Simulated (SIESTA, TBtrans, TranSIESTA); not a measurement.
# Green-function transport: 2 W atoms in a Ga chain, part 4 of 4

Wanted: T(E) and the current-voltage curve of 2 W atoms in a Ga chain. The current runs along the third cell vector; the first and last atoms are layers of the leads.

SIESTA 5.4.2, TranSIESTA 5.4.2 and TBtrans 5.4.2; PBEsol, numerical atomic orbitals (DZP), PseudoDojo norm-conserving files converted to PSML; Green functions with half-infinite leads (the session's first sound run).

So far, transmission at the Fermi level: step 4 (transmission at zero bias) 2.90; step 6 (bias 0.1 V) 2.88; step 8 (bias 0.2 V) 2.81; step 10 (bias 0.4 V) 2.37; step 11 (bias 0.7 V) 0.983.

## 13. Self-consistent junction under bias, case bias reversed, bias -0.1 V

This step: PBEsol, numerical atomic orbitals (DZP), PseudoDojo norm-conserving files converted to PSML; open system by non-equilibrium Green functions (TranSIESTA 5.4.2).

The bias is reversed, starting again from a zero-bias density: -0.1 V.

DEV.fdf

```
SystemLabel DEV
NumberOfAtoms 12
NumberOfSpecies 2
%block ChemicalSpeciesLabel
  1 31 Ga
  2 74 W
%endblock ChemicalSpeciesLabel
LatticeConstant 1.0 Ang
%block LatticeVectors
  9.000000 0.000000 0.000000
  0.000000 9.000000 0.000000
  0.000000 0.000000 29.901000
%endblock LatticeVectors
AtomicCoordinatesFormat Ang
%block AtomicCoordinatesAndAtomicSpecies
  4.500000 4.500000 1.275000 1
  4.500000 4.500000 3.825000 1
  4.500000 4.500000 6.375000 1
  4.500000 4.500000 8.925000 1
  4.500000 4.500000 11.475000 1
  4.500000 4.500000 13.825500 2
  4.500000 4.500000 16.075500 2
  4.500000 4.500000 18.426000 1
  4.500000 4.500000 20.976000 1
  4.500000 4.500000 23.526000 1
  4.500000 4.500000 26.076000 1
  4.500000 4.500000 28.626000 1
%endblock AtomicCoordinatesAndAtomicSpecies
XC.Functional GGA
XC.Authors PBEsol
PAO.BasisSize DZP
PAO.EnergyShift 0.01 Ry
PAO.SplitNorm 0.15
Mesh.Cutoff 300 Ry
ElectronicTemperature 300 K
Spin non-polarized
MaxSCFIterations 120
SCF.MustConverge true
SCF.DM.Tolerance 0.002
SCF.H.Tolerance 0.03 eV
TS.SCF.DM.Tolerance 0.0001
TS.SCF.H.Tolerance 3.675e-04 Ry
SCF.Mixer.Method Pulay
SCF.Mixer.Weight 0.1
SCF.Mixer.History 4
WriteMullikenPop 1
%block kgrid.MonkhorstPack
  1 0 0 0.0
  0 1 0 0.0
  0 0 6 0.0
%endblock kgrid.MonkhorstPack
%block TS.Elecs
  Left
  Right
%endblock TS.Elecs
%block TS.Elec.Left
  HS ELEC.TSHS
  DM-init bulk
  chemical-potential Left
  semi-inf-direction -A3
  electrode-position 1
  bulk true
  Eta 0.0001 eV
  Out-of-core true
  tbt.Out-of-core false
%endblock TS.Elec.Left
%block TS.Elec.Right
  HS ELEC.TSHS
  DM-init bulk
  chemical-potential Right
  semi-inf-direction +A3
  electrode-position end -1
  bulk true
  Eta 0.0001 eV
  Out-of-core true
  tbt.Out-of-core false
%endblock TS.Elec.Right
%block TS.ChemPots
  Left
  Right
%endblock TS.ChemPots
%block TS.ChemPot.Left
  mu V/2
  contour.eq
    begin
      C-Left
      T-Left
    end
%endblock TS.ChemPot.Left
%block TS.Contour.C-Left
  part circle
  from -100.0 eV + V/2 to -10 kT + V/2
  points 40
  method g-legendre
%endblock TS.Contour.C-Left
%block TS.Contour.T-Left
  part tail
  from prev to inf
  points 10
  method g-fermi
%endblock TS.Contour.T-Left
%block TS.ChemPot.Right
  mu -V/2
  contour.eq
    begin
      C-Right
      T-Right
    end
%endblock TS.ChemPot.Right
%block TS.Contour.C-Right
  part circle
  from -100.0 eV - V/2 to -10 kT - V/2
  points 40
  method g-legendre
%endblock TS.Contour.C-Right
%block TS.Contour.T-Right
  part tail
  from prev to inf
  points 10
  method g-fermi
%endblock TS.Contour.T-Right
TS.Elecs.Neglect.Principal true
TS.Contours.Eq.Pole 2.5 eV
%block TS.Contours.nEq
  neq
%endblock TS.Contours.nEq
%block TS.Contour.nEq.neq
  part line
  from -|V|/2 - 5 kT to |V|/2 + 5 kT
  delta 0.02 eV
  method mid-rule
%endblock TS.Contour.nEq.neq
SaveElectrostaticPotential true
DM.UseSaveDM true
SolutionMethod transiesta
TS.Voltage -0.1 eV
TS.SCF.dQ.Converge false
TS.Contours.nEq.Eta 0.005 eV
```

Started as:

```bash
$ OMP_NUM_THREADS=1 mpirun -n 4 siesta DEV.fdf > reverse.scf-0.1.out
```

The log of the run:

```text
[...]
initatomlists: Number of atoms, orbitals, and projectors:     12   218   244
siesta: k-grid: Number of k-points = 4
ts: Voltage                                         =   -0.1000 Volts
Attempting to read DM, EDM from TSDE file... Succeeded...
InitMesh: MESH = 96 x 96 x 320 = 2949120
[...]
iscf     Eharris(eV)        E_KS(eV)     FreeEng(eV)     dDmax    Ef(eV) dHmax(eV)
[...]
ts-scf:   14   -28879.236463   -28879.240681   -28879.240681  0.000205 -3.780080  0.009344
ts-q:    79.185    38.178     0.824    38.178     0.805 -0.754E-02
[...]
ts-q:    79.184    38.178     0.824    38.178     0.806 -0.793E-02
ts-scf:   17   -28879.238096   -28879.238383   -28879.238383  0.000073 -3.780080  0.003493
[...]
SCF Convergence by DM+H criterion
max |DM_out - DM_in|         :     0.0000733423
max |H_out - H_in|      (eV) :     0.0034926719
     Q(TS) - Q(dev)          :    -0.0079280280
SCF cycle converged after 17 iterations
Total charge                  [Q]  :    157.99207
Excess charge                [dQ]  : -7.92803E-03
siesta:         Total =  -24858.723064
siesta:         Fermi =      -3.780080
dhscf: Vacuum level (max, mean) =    0.049806    0.002066 eV
Job completed
```

It took 23 s on 4 MPI ranks of Arm Neoverse V1, shared host; peak memory 1.1 GiB.

Electrostatic, mean over the points within 1.5 Å of the atoms' projections. Potential energy less that at 0 V, bias -0.1 V against z:

z (Å), potential energy less that at 0 V, bias -0.1 V (eV) and a bar from the least value:
```
        0    -0.0500 #
        1    -0.0470 ##
        2    -0.0443 ###
        3    -0.0421 ###
        4    -0.0410 ###
        5    -0.0424 ###
        6    -0.0499 #
        7    -0.0535 
        8    -0.0206 #########
        9     0.0056 ################
       10     0.0043 ################
       11     0.0006 ###############
       12     0.0070 #################
       13     0.0013 ###############
       14    -0.0337 ######
       15    -0.0112 ############
       16    -0.0429 ###
       17    -0.0018 ##############
       18     0.0119 ##################
       19     0.0096 ##################
       20    -0.0134 ###########
       21    -0.0228 #########
       22     0.0113 ##################
       23     0.0540 ##############################
       24     0.0484 ############################
       25     0.0405 ##########################
       26     0.0398 ##########################
       27     0.0417 ###########################
       28     0.0445 ###########################
       29     0.0475 ############################
```

The open region is not held to a fixed charge; it ends 0.0079 electron under neutrality, which is small. Over a third of the bias falls in the electrode layers or within 2 Å of them; a longer scattering region was not tried.

## 14. Transmission and current under bias, case bias reversed, bias -0.1 V

This step: PBEsol, numerical atomic orbitals (DZP), PseudoDojo norm-conserving files converted to PSML; open system by non-equilibrium Green functions (TBtrans 5.4.2).

TBT.fdf

```
TS.Voltage -0.1 eV
%block TBT.k
  1 0 0 0.0
  0 1 0 0.0
  0 0 1 0.0
%endblock TBT.k
%block TBT.Contour.line
  from -2.0125 eV to 2.0125 eV
  delta 0.025 eV
  method mid-rule
%endblock TBT.Contour.line
TBT.T.Bulk true
TBT.DOS.Gf true
TBT.T.Eig 3
TBT.Elecs.Eta 0.0001 eV
TBT.DOS.A true
TBT.Current.Orb true
%include DEV.fdf
```

Started as:

```bash
$ OMP_NUM_THREADS=1 mpirun -n 4 tbtrans TBT.fdf > reverse.tbt-0.1.out
```

The log of the run:

```text
[set-up: chosen lines alone; mixer, timer, moment and ruler lines and repeats of a warning are left out throughout]
                           *  WELCOME TO TBtrans  *
reinit: Reading from file TBT.fdf
reinit: System Label: DEV
tbt: Number of transport k-points = 1
tbt: Electronic temperature (reference)             =  300.0000 K
tbt: Voltage                                        =   -0.1000 Volts
tbt:           >> Electrodes <<
tbt: >> Left
tbt:   Chemical shift                               =   -0.050000 eV
tbt:   Electronic temperature                       =  300.000000 K
[...]
Overlap          :  S(52,124)|@R=2 =   0.00
 Right principal cell is extending out with 64 elements:
    Atom 1 connects with atom 3
    Orbital 16 connects with orbital 52
    Hamiltonian value: |H(16,214)|@R=-2 =  0.933E-12 eV
    Overlap          :  S(16,214)|@R=-2 =   0.00
Region (6): [A]-device
  [ 4 -- 9 ]
  [ 1 -- 3 ]
  [ 4 -- 6 ]
  [ 10 -- 12 ]
  [ 7 -- 9 ]
Region (2): [TRI] device region
tbt: [memory] sum of electrode and sparse: 1.102 MB
tbt: Estimated file size of DEV.TBT.nc: 6.051 MB
[...]
Currents (ensure entire Fermi function window):
Left -> Right, V [V] / I [A]: -.100000     V / -.111260E-04 A
Left -> Right, V [V] / P [W]: -.100000     V / -.562040E-06 W
```

It took 1.7 s on 4 MPI ranks; peak memory 0.21 GiB.

One spin; bias -0.1 V; set to 0 where a lead has no channel. The transmission by energy, zero at the mean Fermi level:

```csv
energy (eV),transmission
-2.000,0.755
-1.800,0.806
-1.600,0.914
-1.575,0.933
-1.400,0
-1.200,0.752
-1.000,0.824
-0.800,0.867
-0.600,0.901
-0.400,0.930
-0.200,0.970
0.000,2.88
0.200,2.91
0.400,2.94
0.600,2.97
0.725,2.98
0.800,2.97
1.000,2.25
1.200,2.57
1.250,2.59
1.400,2.50
1.600,2.26
1.800,1.99
2.000,1.73
```

The current is -22.3 μA for both spins, so I/V is 2.87 G0. TBtrans prints one spin, half of that. By hand: Landauer's sum over the window from -0.05 to 0.05 eV: T at five even points is 2.86, 2.87, 2.88, 2.88, 2.89, Simpson's rule gives a mean of 2.88, and I ≈ 77.48 µS × 2.88 × -0.1 V = -22.3 μA, with sharp Fermi edges.

## 15. Transmission and current under bias, case bias reversed, bias -0.2 V

The self-consistent run for this step, of the same form as before, is left out; it ended after 25 cycles with 0.015 electron out of balance.

TBT.fdf, as its differences from that of step 14:

```diff
@@ -1,2 +1,2 @@
-TS.Voltage -0.1 eV
+TS.Voltage -0.2 eV
 %block TBT.k
```

Started as:

```bash
$ OMP_NUM_THREADS=1 mpirun -n 4 tbtrans TBT.fdf > reverse.tbt-0.2.out
```

The log of the run:

```text
[set-up: chosen lines alone; mixer, timer, moment and ruler lines and repeats of a warning are left out throughout]
                           *  WELCOME TO TBtrans  *
reinit: Reading from file TBT.fdf
reinit: System Label: DEV
tbt: Number of transport k-points = 1
tbt: Electronic temperature (reference)             =  300.0000 K
tbt: Voltage                                        =   -0.2000 Volts
tbt:           >> Electrodes <<
tbt: >> Left
tbt:   Chemical shift                               =   -0.100000 eV
tbt:   Electronic temperature                       =  300.000000 K
[...]
Overlap          :  S(52,124)|@R=2 =   0.00
 Right principal cell is extending out with 64 elements:
    Atom 1 connects with atom 3
    Orbital 16 connects with orbital 52
    Hamiltonian value: |H(16,214)|@R=-2 =  0.933E-12 eV
    Overlap          :  S(16,214)|@R=-2 =   0.00
Region (6): [A]-device
  [ 4 -- 9 ]
  [ 1 -- 3 ]
  [ 4 -- 6 ]
  [ 10 -- 12 ]
  [ 7 -- 9 ]
Region (2): [TRI] device region
tbt: [memory] sum of electrode and sparse: 1.102 MB
tbt: Estimated file size of DEV.TBT.nc: 6.051 MB
[...]
Currents (ensure entire Fermi function window):
Left -> Right, V [V] / I [A]: -.200000     V / -.211879E-04 A
Left -> Right, V [V] / P [W]: -.200000     V / -.223556E-05 W
```

Elapsed: 1.6 s, on 4 MPI ranks; peak memory 0.21 GiB.

One spin; bias -0.2 V; set to 0 where a lead has no channel. The transmission by energy, zero at the mean Fermi level:

```csv
energy (eV),transmission
-2.000,0.762
-1.900,0.786
-1.800,0.817
-1.700,0.864
-1.625,0.918
-1.600,0.0429
-1.500,0.528
-1.425,0.735
-1.400,0.0213
-1.300,0.533
-1.200,0.751
-1.100,0.800
-1.000,0.830
-0.900,0.853
-0.800,0.873
-0.700,0.890
-0.600,0.906
-0.500,0.920
-0.400,0.933
-0.300,0.945
-0.200,0.959
-0.100,2.58
0.000,2.81
0.100,2.89
0.200,2.93
0.300,2.95
0.400,2.95
0.500,2.96
0.600,2.96
0.700,2.97
0.800,2.95
0.900,2.80
1.000,1.99
1.100,2.47
1.200,2.62
1.225,2.62
1.300,2.60
1.400,2.51
1.500,2.40
1.600,2.26
1.700,2.11
1.800,1.97
1.900,1.83
2.000,1.70
```

The current is -42.4 μA for both spins, so I/V is 2.73 G0. TBtrans prints one spin, half of that.

## 16. The open system under bias, case bias reversed, bias -0.4 V

This step: PBEsol, numerical atomic orbitals (DZP), PseudoDojo norm-conserving files converted to PSML; open system by non-equilibrium Green functions (TranSIESTA 5.4.2).

The bias moves on to -0.4 V from the last converged density.

DEV.fdf, as its differences from that of step 13:

```diff
@@ -135,3 +135,3 @@
 SolutionMethod transiesta
-TS.Voltage -0.1 eV
+TS.Voltage -0.4 eV
 TS.SCF.dQ.Converge false
```

Started as:

```bash
$ OMP_NUM_THREADS=1 mpirun -n 4 siesta DEV.fdf > reverse.scf-0.4.out
```

The log of the run:

```text
[...]
initatomlists: Number of atoms, orbitals, and projectors:     12   218   244
siesta: k-grid: Number of k-points = 4
ts: Voltage                                         =   -0.4000 Volts
Attempting to read DM, EDM from TSDE file... Succeeded...
InitMesh: MESH = 96 x 96 x 320 = 2949120
[...]
iscf     Eharris(eV)        E_KS(eV)     FreeEng(eV)     dDmax    Ef(eV) dHmax(eV)
[...]
ts-scf:   50   -28879.102470   -28879.107063   -28879.107063  0.000310 -3.780080  0.009210
ts-q:    79.217    38.178     0.818    38.178     0.741 -0.467E-01
[...]
ts-q:    79.217    38.178     0.818    38.178     0.741 -0.470E-01
ts-scf:   53   -28879.103639   -28879.106216   -28879.106216  0.000074 -3.780080  0.003547
[...]
SCF Convergence by DM+H criterion
max |DM_out - DM_in|         :     0.0000742585
max |H_out - H_in|      (eV) :     0.0035465831
     Q(TS) - Q(dev)          :    -0.0470331507
SCF cycle converged after 53 iterations
Total charge                  [Q]  :    157.95297
Excess charge                [dQ]  : -4.70332E-02
siesta:         Total =  -24858.590898
siesta:         Fermi =      -3.780080
dhscf: Vacuum level (max, mean) =    0.186274   -0.060336 eV
Job completed
```

It took 60 s on 4 MPI ranks; peak memory 1.2 GiB.

Electrostatic, mean over the points within 1.5 Å of the atoms' projections. The potential energy less that at 0 V, bias -0.4 V by z:

z (Å), potential energy less that at 0 V, bias -0.4 V (eV) and a bar from the least value:
```
        0     -0.199 #######
        1     -0.185 ########
        2     -0.174 #########
        3     -0.168 #########
        4     -0.167 #########
        5     -0.176 #########
        6     -0.200 #######
        7     -0.218 ######
        8     -0.155 ##########
        9     -0.101 #############
       10     -0.068 ###############
       11     -0.052 ################
       12     -0.032 #################
       13     -0.074 ##############
       14     -0.211 #######
       15     -0.093 #############
       16     -0.229 ######
       17     -0.072 ###############
       18     -0.056 ###############
       19     -0.100 #############
       20     -0.246 #####
       21     -0.328 
       22     -0.089 ##############
       23      0.199 ##############################
       24      0.182 #############################
       25      0.135 ##########################
       26      0.135 ##########################
       27      0.149 ###########################
       28      0.168 ############################
       29      0.187 #############################
```

The open region is not held to a fixed charge; it ends 0.047 electron under neutrality, which can shift levels. The potential overshoots the leads' levels inside the junction.

## 17. Transmission and current under bias, case bias reversed, bias -0.4 V

This step: PBEsol, numerical atomic orbitals (DZP), PseudoDojo norm-conserving files converted to PSML; open system by non-equilibrium Green functions (TBtrans 5.4.2).

TBT.fdf, as its differences from that of step 15:

```diff
@@ -1,2 +1,2 @@
-TS.Voltage -0.2 eV
+TS.Voltage -0.4 eV
 %block TBT.k
```

Started as:

```bash
$ OMP_NUM_THREADS=1 mpirun -n 4 tbtrans TBT.fdf > reverse.tbt-0.4.out
```

The log of the run:

```text
[set-up: chosen lines alone; mixer, timer, moment and ruler lines and repeats of a warning are left out throughout]
                           *  WELCOME TO TBtrans  *
reinit: Reading from file TBT.fdf
reinit: System Label: DEV
tbt: Number of transport k-points = 1
tbt: Electronic temperature (reference)             =  300.0000 K
tbt: Voltage                                        =   -0.4000 Volts
tbt:           >> Electrodes <<
tbt: >> Left
tbt:   Chemical shift                               =   -0.200000 eV
tbt:   Electronic temperature                       =  300.000000 K
[...]
Overlap          :  S(52,124)|@R=2 =   0.00
 Right principal cell is extending out with 64 elements:
    Atom 1 connects with atom 3
    Orbital 16 connects with orbital 52
    Hamiltonian value: |H(16,214)|@R=-2 =  0.933E-12 eV
    Overlap          :  S(16,214)|@R=-2 =   0.00
Region (6): [A]-device
  [ 4 -- 9 ]
  [ 1 -- 3 ]
  [ 4 -- 6 ]
  [ 10 -- 12 ]
  [ 7 -- 9 ]
Region (2): [TRI] device region
tbt: [memory] sum of electrode and sparse: 1.102 MB
tbt: Estimated file size of DEV.TBT.nc: 6.051 MB
[...]
Currents (ensure entire Fermi function window):
Left -> Right, V [V] / I [A]: -.400000     V / -.308955E-04 A
Left -> Right, V [V] / P [W]: -.400000     V / -.772583E-05 W
```

Run time: 1.6 s. Hardware: 4 MPI ranks; peak memory 0.21 GiB.

One spin; bias -0.4 V; set to 0 where a lead has no channel. Transmission against energy, zero at the mean Fermi level:

```csv
energy (eV),transmission
-2.000,0.781
-1.800,0.854
-1.725,0.909
-1.600,0.507
-1.400,0.767
-1.375,0.769
-1.200,0.635
-1.000,0.850
-0.800,0.888
-0.600,0.918
-0.400,0.942
-0.200,0.963
0.000,2.37
0.200,2.97
0.275,2.99
0.400,2.96
0.600,2.93
0.800,2.81
1.000,2.45
1.150,2.68
1.200,2.67
1.400,2.48
1.600,2.16
1.800,1.84
2.000,1.56
```

The current is -61.8 μA for both spins, so I/V is 1.99 G0. TBtrans prints one spin, half of that. It rests on the potential of the step before, which overshoots the leads' levels, so it shares that doubt.

## 18. Side by side

The series side by side:

```csv
bias (V),"current (A, both spins)"
-0.4,-6.18e-5
-0.2,-4.24e-5
-0.1,-2.23e-5
0.1,2.23e-5
0.2,4.24e-5
0.4,6.18e-5
0.7,8.38e-5
```

The runs together. Transmission against energy, zero at the mean Fermi level:

```csv
energy (eV),-0.4 = 0.4,-0.2 = 0.2,-0.1,0.7
-2.000,0.781,0.762,0.755,0.821
-1.900,0.809,0.786,0.778,0.885
-1.800,0.854,0.817,0.806,0
-1.725,0.909,0.849,0.834,0.616
-1.700,0.0422,0.864,0.845,0.674
-1.600,0.507,0.0429,0.914,0.726
-1.575,0.632,0,0.933,0.743
-1.500,0.561,0.528,0,0.771
-1.400,0.767,0.0213,0,0.792
-1.375,0.769,0,0,0.795
-1.300,0.0198,0.533,0.657,0.799
-1.200,0.635,0.751,0.752,0.751
-1.100,0.816,0.800,0.795,0
-1.000,0.850,0.830,0.824,0.877
-0.900,0.871,0.853,0.847,0.902
-0.800,0.888,0.873,0.867,0.914
-0.700,0.904,0.890,0.885,0.925
-0.600,0.918,0.906,0.901,0.935
-0.500,0.930,0.920,0.916,0.945
-0.400,0.942,0.933,0.930,0.955
-0.300,0.953,0.945,0.942,0.963
-0.200,0.963,0.959,0.970,0.971
-0.100,0.971,2.58,2.84,0.977
0.000,2.37,2.81,2.88,0.983
0.100,2.85,2.89,2.90,0.994
0.200,2.97,2.93,2.91,2.70
0.275,2.99,2.94,2.92,2.77
0.300,2.98,2.95,2.93,2.78
0.400,2.96,2.95,2.94,2.78
0.500,2.94,2.96,2.95,2.79
0.550,2.93,2.96,2.96,2.80
0.600,2.93,2.96,2.97,2.79
0.700,2.92,2.97,2.98,2.52
0.725,2.91,2.97,2.98,2.30
0.800,2.81,2.95,2.97,2.07
0.900,2.04,2.80,2.90,2.61
1.000,2.45,1.99,2.25,2.73
1.025,2.54,2.05,2.01,2.73
1.100,2.66,2.47,2.31,2.71
1.150,2.68,2.58,2.50,2.67
1.200,2.67,2.62,2.57,2.61
1.225,2.66,2.62,2.59,2.57
1.300,2.60,2.60,2.58,2.45
1.400,2.48,2.51,2.50,2.27
1.500,2.33,2.40,2.39,2.08
1.600,2.16,2.26,2.26,1.90
1.700,2.00,2.11,2.13,1.73
1.800,1.84,1.97,1.99,1.59
1.900,1.69,1.83,1.85,1.47
2.000,1.56,1.70,1.73,1.36
```

## 19. Current against voltage, case bias reversed

This step: PBEsol, numerical atomic orbitals (DZP), PseudoDojo norm-conserving files converted to PSML; open system by non-equilibrium Green functions (SIESTA post-processed).

The current through one cell, both spins by bias:

```csv
bias (V),self-consistent (μA),from the zero-bias transmission (μA)
0.000,0,0
-0.100,-22.3,-22.4
-0.200,-42.4,-44.9
-0.400,-61.8,-88.8
```

## 20. What came out

* conductance, first run: 2.90 G₀
* current at 0.7 V, first run: 83.8 μA
* current at -0.4 V, bias reversed: -61.8 μA

**Reading.** The junction conducts 2.90 G0 at zero bias and carries 83.8 μA at 0.7 V. At ±0.4 V the two polarities carry the same current, as the symmetry of the junction demands. The junction passes 97 % of what the lead's channels allow, close to ballistic. At 0.7 V the self-consistent current is 0.60 times what the zero-bias transmission gives. Under bias the potential overshoots the leads' levels inside the junction. The geometry stands as built, unrelaxed; at zero bias the first case bears forces up to 5.8 eV/Å on atoms away from the electrode layers. No spin polarisation was allowed, although thin structures of W can carry moments. The leads are evenly spaced chains of single atoms, an idealisation: real ones can dimerise or buckle, and some carry moments. Spin-orbit coupling is left out. Of the session's 27 records, 10 are not shown: repeated electrode runs and relaxations, cycles of the same form as earlier ones, some side tests of settings, or summaries that rest on unsound runs.

[Logs are printed without paths, hosts, clocks, repeated set-up lines and the standing remarks that a program may print on its own settings, such as how far it seeks lower states.]

[Hosts, paths, dates, database ids (printed as entryN), source tags and the programs' standing remarks are cut or masked in the printed files.]

[The hand estimate by Mott's formula is printed only where it lies within 25 % of the full integral.]
